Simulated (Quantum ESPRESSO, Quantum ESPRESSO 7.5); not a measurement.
## ordered Mg(1-x)Ca(x)O in the cubic cell: a series in the share x of Ca

Wanted: a table for ordered Mg(1-x)Ca(x)O in the cubic cell against the share x of Ca, and what can be fitted to it.

Program: Quantum ESPRESSO 7.5. Level of theory: plane-wave DFT, LDA, GBRV ultrasoft pseudopotentials. Results are calculated unless marked as measured.

### Step 1. Starting point

The structure is cubic, space group Fm-3m (No. 225). The conventional cell has a = 4.183 Å, b = 4.183 Å, c = 4.183 Å, α = 90.00°, β = 90.00°, γ = 90.00°. Mg has 6 O at 2.09 Å nearest. Nearest to O lie 6 Mg at 2.09 Å. Farther neighbours and most contacts between anions are not listed.

Set-up: Conventional cubic cells; the three axes and the atoms relax, the angles stay right. pwcond (ikind = 0) gives the complex bands along [001] at three points across. Fixed occupations.

### Step 2. Relaxing cell and ions, 0

What the set-up leaves free in this member is relaxed.

The input, m0.relax.in:

```
&control
  prefix = 'm0.relax'
  outdir = './out'
  pseudo_dir = './pseudo'
  nstep = 60
  forc_conv_thr = 0.0004
  calculation = 'vc-relax'
/
&system
  ibrav = 0
  nat = 8
  ntyp = 2
  ecutwfc = 50
  ecutrho = 250
  occupations = 'fixed'
/
&electrons
  conv_thr = 1e-10
  mixing_beta = 0.6
  electron_maxstep = 120
/
&ions
/
&cell
  cell_dofree = 'xyz'
  press_conv_thr = 0.3
/
ATOMIC_SPECIES
  Mg  24.3050  mg_lda_v1.4.uspp.F.UPF
  O   15.9990  o_lda_v1.2.uspp.F.UPF
CELL_PARAMETERS angstrom
  4.18332000000000 0.00000000000000 0.00000000000000
  0.00000000000000 4.18332000000000 0.00000000000000
  0.00000000000000 0.00000000000000 4.18332000000000
ATOMIC_POSITIONS crystal
  Mg  0.000000000000 0.000000000000 0.000000000000
  Mg  0.500000000000 0.500000000000 0.000000000000
  Mg  0.500000000000 0.000000000000 0.500000000000
  Mg  0.000000000000 0.500000000000 0.500000000000
  O   0.500000000000 0.000000000000 0.000000000000
  O   0.000000000000 0.500000000000 0.000000000000
  O   0.000000000000 0.000000000000 0.500000000000
  O   0.500000000000 0.500000000000 0.500000000000
K_POINTS automatic
  4 4 4 0 0 0
```

Run with:

```sh
OMP_NUM_THREADS=1 mpirun -n 4 pw.x -nk 4 -in m0.relax.in > m0.relax.out
```

What it wrote:

```text
Program PWSCF v.7.5 starts
[citation notice left out]

     Parallel version (MPI & OpenMP), running on       4 processor cores
     Number of MPI processes:                 4
     Threads/MPI process:                     1

     MPI processes distributed on     1 nodes
[...]
Current dimensions of program PWSCF are:
     Max number of different atomic species (ntypx) = 10
     Max number of k-points (npk) =  40000
     Max angular momentum in pseudopotentials (lmaxx) =  4
     Found identity + ( -0.5000 -0.5000  0.0000) symmetry
     This is a supercell, fractional translations are disabled
     Message from routine setup:
     using ibrav=0 with symmetry is DISCOURAGED, use correct ibrav instead

     K-points division:     npool     =       4
     Subspace diagonalization in iterative solution of the eigenvalue problem:
     a serial algorithm will be used

     G-vector sticks info
     --------------------
     sticks:   dense  smooth     PW     G-vecs:    dense   smooth      PW
     Sum        1237     989    293                32987    23583    3887

     Using Slab Decomposition

     bravais-lattice index     =            0
     lattice parameter (alat)  =       7.9053  a.u.
     unit-cell volume          =     494.0374 (a.u.)^3
     number of atoms/cell      =            8
     number of atomic types    =            2
     number of electrons       =        64.00
     number of Kohn-Sham states=           32
     kinetic-energy cutoff     =      50.0000  Ry
     charge density cutoff     =     250.0000  Ry
     scf convergence threshold =      1.0E-10
     mixing beta               =       0.6000
     number of iterations used =            8  plain     mixing
     energy convergence thresh.=      1.0E-04
     force convergence thresh. =      4.0E-04
     press convergence thresh. =      3.0E-01
     Exchange-correlation= SLA  PZ   NOGX NOGC
                           (   1   1   0   0   0   0   0)
     nstep                     =           60

     celldm(1)=   7.905329  celldm(2)=   0.000000  celldm(3)=   0.000000
     celldm(4)=   0.000000  celldm(5)=   0.000000  celldm(6)=   0.000000

     crystal axes: (cart. coord. in units of alat)
               a(1) = (   1.000000   0.000000   0.000000 )
               a(2) = (   0.000000   1.000000   0.000000 )
               a(3) = (   0.000000   0.000000   1.000000 )

     reciprocal axes: (cart. coord. in units 2 pi/alat)
               b(1) = (  1.000000  0.000000  0.000000 )
               b(2) = (  0.000000  1.000000  0.000000 )
               b(3) = (  0.000000  0.000000  1.000000 )

     PseudoPot. # 1 for Mg read from file:
     ./pseudo/mg_lda_v1.4.uspp.F.UPF
     Pseudo is Ultrasoft, Zval = 10.0
     Generated by new atomic code, or converted to UPF format
     Using radial grid of  821 points,  7 beta functions with:
                l(1) =   0
                l(2) =   0
                l(3) =   0
                l(4) =   1
                l(5) =   1
                l(6) =   2
                l(7) =   2
     Q(r) pseudized with  8 coefficients,  rinner =    1.200   1.200   1.200
                                                       1.200   1.200

     PseudoPot. # 2 for O  read from file:
     ./pseudo/o_lda_v1.2.uspp.F.UPF
     Pseudo is Ultrasoft + core correction, Zval =  6.0
     Generated by new atomic code, or converted to UPF format
     Using radial grid of  737 points,  5 beta functions with:
                l(1) =   0
                l(2) =   0
                l(3) =   1
                l(4) =   1
                l(5) =   2
     Q(r) pseudized with  8 coefficients,  rinner =    0.900   0.900   0.900
                                                       0.900   0.900

     atomic species   valence    mass     pseudopotential
     Mg               10.00    24.30500     Mg( 1.00)
     O                 6.00    15.99900     O ( 1.00)

     48 Sym. Ops., with inversion, found

   Cartesian axes

     site n.     atom                  positions (alat units)
         1        Mg     tau(   1) = (   0.0000000   0.0000000   0.0000000  )
         2        Mg     tau(   2) = (   0.5000000   0.5000000   0.0000000  )
         3        Mg     tau(   3) = (   0.5000000   0.0000000   0.5000000  )
         4        Mg     tau(   4) = (   0.0000000   0.5000000   0.5000000  )
         5        O      tau(   5) = (   0.5000000   0.0000000   0.0000000  )
         6        O      tau(   6) = (   0.0000000   0.5000000   0.0000000  )
         7        O      tau(   7) = (   0.0000000   0.0000000   0.5000000  )
         8        O      tau(   8) = (   0.5000000   0.5000000   0.5000000  )

     number of k points=    10
                       cart. coord. in units 2pi/alat
        k(    1) = (   0.0000000   0.0000000   0.0000000), wk =   0.0312500
        k(    2) = (   0.0000000   0.0000000   0.2500000), wk =   0.1875000
        k(    3) = (   0.0000000   0.0000000  -0.5000000), wk =   0.0937500
        k(    4) = (   0.0000000   0.2500000   0.2500000), wk =   0.3750000
        k(    5) = (   0.0000000   0.2500000  -0.5000000), wk =   0.3750000
        k(    6) = (   0.0000000  -0.5000000  -0.5000000), wk =   0.0937500
        k(    7) = (   0.2500000   0.2500000   0.2500000), wk =   0.2500000
        k(    8) = (   0.2500000   0.2500000  -0.5000000), wk =   0.3750000
        k(    9) = (   0.2500000  -0.5000000  -0.5000000), wk =   0.1875000
        k(   10) = (  -0.5000000  -0.5000000  -0.5000000), wk =   0.0312500

     Dense  grid:    32987 G-vectors     FFT dimensions: (  40,  40,  40)

     Smooth grid:    23583 G-vectors     FFT dimensions: (  36,  36,  36)

     Estimated max dynamical RAM per process >      65.21 MB

     Estimated total dynamical RAM >     236.68 MB

     Check: negative core charge=   -0.000004

     Initial potential from superposition of free atoms

     starting charge      62.7992, renormalised to      64.0000
     Starting wfcs are   36 randomized atomic wfcs

     total cpu time spent up to now is        1.4 secs

     per-process dynamical memory:    47.2 Mb

     Self-consistent Calculation

     iteration #  1     ecut=    50.00 Ry     beta= 0.60
     Davidson diagonalization with overlap
     ethr =  1.00E-02,  avg # of iterations =  2.0

     total cpu time spent up to now is        1.7 secs

     total energy              =    -629.90944469 Ry
     estimated scf accuracy    <       1.51828231 Ry

     iteration #  2     ecut=    50.00 Ry     beta= 0.60
[...]
total energy              =    -630.39047297 Ry
     estimated scf accuracy    <       0.68058782 Ry

[...]
./pseudo/mg_lda_v1.4.uspp.F.UPF
     Pseudo is Ultrasoft, Zval = 10.0
     Generated by new atomic code, or converted to UPF format
     Using radial grid of  821 points,  7 beta functions with:
                l(1) =   0
                l(2) =   0
                l(3) =   0
                l(4) =   1
                l(5) =   1
                l(6) =   2
                l(7) =   2
     Q(r) pseudized with  8 coefficients,  rinner =    1.200   1.200   1.200
                                                       1.200   1.200

     PseudoPot. # 2 for O  read from file:
     ./pseudo/o_lda_v1.2.uspp.F.UPF
     Pseudo is Ultrasoft + core correction, Zval =  6.0
     Generated by new atomic code, or converted to UPF format
     Using radial grid of  737 points,  5 beta functions with:
                l(1) =   0
                l(2) =   0
                l(3) =   1
                l(4) =   1
                l(5) =   2
     Q(r) pseudized with  8 coefficients,  rinner =    0.900   0.900   0.900
                                                       0.900   0.900

     atomic species   valence    mass     pseudopotential
     Mg               10.00    24.30500     Mg( 1.00)
     O                 6.00    15.99900     O ( 1.00)

     48 Sym. Ops., with inversion, found

   Cartesian axes

     site n.     atom                  positions (alat units)
         1        Mg     tau(   1) = (   0.0000000   0.0000000   0.0000000  )
         2        Mg     tau(   2) = (   0.4973358   0.4973358   0.0000000  )
         3        Mg     tau(   3) = (   0.4973358   0.0000000   0.4973358  )
         4        Mg     tau(   4) = (   0.0000000   0.4973358   0.4973358  )
         5        O      tau(   5) = (   0.4973358   0.0000000   0.0000000  )
         6        O      tau(   6) = (   0.0000000   0.4973358   0.0000000  )
         7        O      tau(   7) = (   0.0000000   0.0000000   0.4973358  )
         8        O      tau(   8) = (   0.4973358   0.4973358   0.4973358  )

     number of k points=    10
                       cart. coord. in units 2pi/alat
        k(    1) = (   0.0000000   0.0000000   0.0000000), wk =   0.0312500
        k(    2) = (   0.0000000   0.0000000   0.2513392), wk =   0.1875000
        k(    3) = (   0.0000000   0.0000000  -0.5026785), wk =   0.0937500
        k(    4) = (   0.0000000   0.2513392   0.2513392), wk =   0.3750000
        k(    5) = (   0.0000000   0.2513392  -0.5026785), wk =   0.3750000
        k(    6) = (   0.0000000  -0.5026785  -0.5026785), wk =   0.0937500
        k(    7) = (   0.2513392   0.2513392   0.2513392), wk =   0.2500000
        k(    8) = (   0.2513392   0.2513392  -0.5026785), wk =   0.3750000
        k(    9) = (   0.2513392  -0.5026785  -0.5026785), wk =   0.1875000
        k(   10) = (  -0.5026785  -0.5026785  -0.5026785), wk =   0.0312500

     Dense  grid:    32423 G-vectors     FFT dimensions: (  40,  40,  40)

     Smooth grid:    23127 G-vectors     FFT dimensions: (  36,  36,  36)

     Estimated max dynamical RAM per process >      64.80 MB

     Estimated total dynamical RAM >     235.47 MB

     Check: negative core charge=   -0.000004

     Initial potential from superposition of free atoms

     starting charge      62.7992, renormalised to      64.0000
     Starting wfcs are   36 randomized atomic wfcs

     total cpu time spent up to now is       12.3 secs

     per-process dynamical memory:    64.6 Mb

     Self-consistent Calculation

     iteration #  1     ecut=    50.00 Ry     beta= 0.60
     Davidson diagonalization with overlap
     ethr =  1.00E-06,  avg # of iterations =  5.4

     total cpu time spent up to now is       12.9 secs

     total energy              =    -629.97660186 Ry
     estimated scf accuracy    <       1.43951513 Ry

[...]
iteration # 14     ecut=    50.00 Ry     beta= 0.60
[...]
End of self-consistent calculation

          k = 0.0000 0.0000 0.0000 (  2945 PWs)   bands (ev):

   -63.4363 -63.4211 -63.4211 -63.4211 -30.9348 -30.9348 -30.9348 -30.8810
   -30.8810 -30.8810 -30.8810 -30.8810 -30.8810 -30.8463 -30.8463 -30.8463
    -9.2542  -7.5240  -7.5240  -7.5240   3.6364   3.6364   3.6364   6.4934
     6.4934   6.4934   6.4934   6.4934   6.4934   7.9102   7.9102   7.9102

          k = 0.0000 0.0000 0.2513 (  2902 PWs)   bands (ev):

   -63.4340 -63.4233 -63.4211 -63.4211 -30.9269 -30.9269 -30.9233 -30.8888
   -30.8888 -30.8822 -30.8822 -30.8759 -30.8759 -30.8607 -30.8514 -30.8514
    -9.0084  -7.7835  -7.4858  -7.4858   3.9446   3.9446   4.0232   5.9083
     5.9083   6.2578   6.2578   6.6689   6.6689   6.8541   7.6636   7.6636

          k = 0.0000 0.0000-0.5027 (  2906 PWs)   bands (ev):

   -63.4287 -63.4287 -63.4211 -63.4211 -30.9078 -30.9078 -30.9078 -30.9078
   -30.8934 -30.8934 -30.8834 -30.8834 -30.8636 -30.8636 -30.8636 -30.8636
    -8.4032  -8.4032  -7.4472  -7.4472   4.8019   4.8019   4.8019   4.8019
     5.1813   5.1813   6.0343   6.0343   7.1315   7.1315   7.1315   7.1315

          k = 0.0000 0.2513 0.2513 (  2917 PWs)   bands (ev):

   -63.4321 -63.4230 -63.4230 -63.4214 -30.9228 -30.9228 -30.9194 -30.9038
   -30.8833 -30.8833 -30.8797 -30.8733 -30.8733 -30.8724 -30.8568 -30.8479
    -8.7824  -7.7011  -7.7011  -7.4881   4.0895   4.0895   4.2434   5.0517
     5.9830   6.1219   6.1219   6.5928   6.5928   6.6996   7.3517   7.7086

          k = 0.0000 0.2513-0.5027 (  2886 PWs)   bands (ev):

   -63.4276 -63.4276 -63.4222 -63.4222 -30.9176 -30.9176 -30.9062 -30.9062
   -30.9013 -30.9013 -30.8700 -30.8700 -30.8696 -30.8696 -30.8569 -30.8569
    -8.2370  -8.2370  -7.5541  -7.5541   4.3515   4.3515   4.7733   4.7733
     5.0696   5.0696   6.6503   6.6503   6.6893   6.6893   7.2513   7.2513

          k = 0.0000-0.5027-0.5027 (  2864 PWs)   bands (ev):

   -63.4249 -63.4249 -63.4249 -63.4249 -30.9197 -30.9197 -30.9197 -30.9197
   -30.8856 -30.8856 -30.8856 -30.8856 -30.8566 -30.8566 -30.8566 -30.8566
    -7.8661  -7.8661  -7.8661  -7.8661   4.2477   4.2477   4.2477   4.2477
     5.7975   5.7975   5.7975   5.7975   7.2059   7.2059   7.2059   7.2059

[...]
highest occupied level (ev):     7.9102

!    total energy              =    -630.49845674 Ry
     estimated scf accuracy    <          2.9E-14 Ry

     The total energy is the sum of the following terms:
     one-electron contribution =    -340.66848837 Ry
     hartree contribution      =     189.58371925 Ry
     xc contribution           =     -95.69787280 Ry
     ewald contribution        =    -383.71581483 Ry

     convergence has been achieved in  14 iterations

     Forces acting on atoms (cartesian axes, Ry/au):

     atom    1 type  1   force =     0.00000000    0.00000000    0.00000000
     atom    2 type  1   force =     0.00000000    0.00000000    0.00000000
     atom    3 type  1   force =     0.00000000    0.00000000    0.00000000
     atom    4 type  1   force =     0.00000000    0.00000000    0.00000000
     atom    5 type  2   force =     0.00000000    0.00000000    0.00000000
     atom    6 type  2   force =     0.00000000    0.00000000    0.00000000
     atom    7 type  2   force =     0.00000000    0.00000000    0.00000000
     atom    8 type  2   force =     0.00000000    0.00000000    0.00000000

     Total force =     0.000000     Total SCF correction =     0.000000

     Computing stress (Cartesian axis) and pressure

          total   stress  (Ry/bohr**3)                   (kbar)     P=       -0.00
  -0.00000001   0.00000000   0.00000000           -0.00        0.00        0.00
   0.00000000  -0.00000001   0.00000000            0.00       -0.00        0.00
   0.00000000   0.00000000  -0.00000001            0.00        0.00       -0.00

[...]
=------------------------------------------------------------------------------=
   JOB DONE.
=------------------------------------------------------------------------------=
```

It took 18 s on 4 MPI ranks of Intel Xeon Platinum 8375C at 2.90GHz (Ice Lake), shared host; peak memory 0.43 GiB.

Step by step:

```
step  energy less that of the first step (eV)  largest force (eV/Å)  volume (Å³)
   1                                   0.0000                0.0000        73.21
   2                                  -0.0092                0.0000        72.21
   3                                  -0.0094                0.0000        72.04
   4                                  -0.0066                0.0000        72.04
```

```
conventional cell, symmetrised  before  after  change
                         a (Å)   4.183  4.161  -0.5 %
                         b (Å)   4.183  4.161  -0.5 %
                         c (Å)   4.183  4.161  -0.5 %
              volume (Å³/atom)    9.15   9.01  -1.6 %
```

 The last row is no step: it is a fresh SCF in the final cell with a new plane-wave basis, +3 meV from the row before.

Read from the output:

```
free energy                    : -8578.3685 eV
valence top, on the run's zero : 7.910 eV
```

(Continued in part 2 of 6.)

[Logs are printed without paths, hosts, clocks, repeated set-up lines and the standing remarks that a program may print on its own settings, such as how far it seeks lower states.]

[Hosts, paths, dates, database ids (printed as entryN), source tags and the programs' standing remarks are cut or masked in the printed files.]

[Maps of the electrostatic potential energy from the unnamed code leave out the sawtooth potential of an applied field or a dipole correction, so their vacuum need not be flat; planar profiles and work functions include it.]
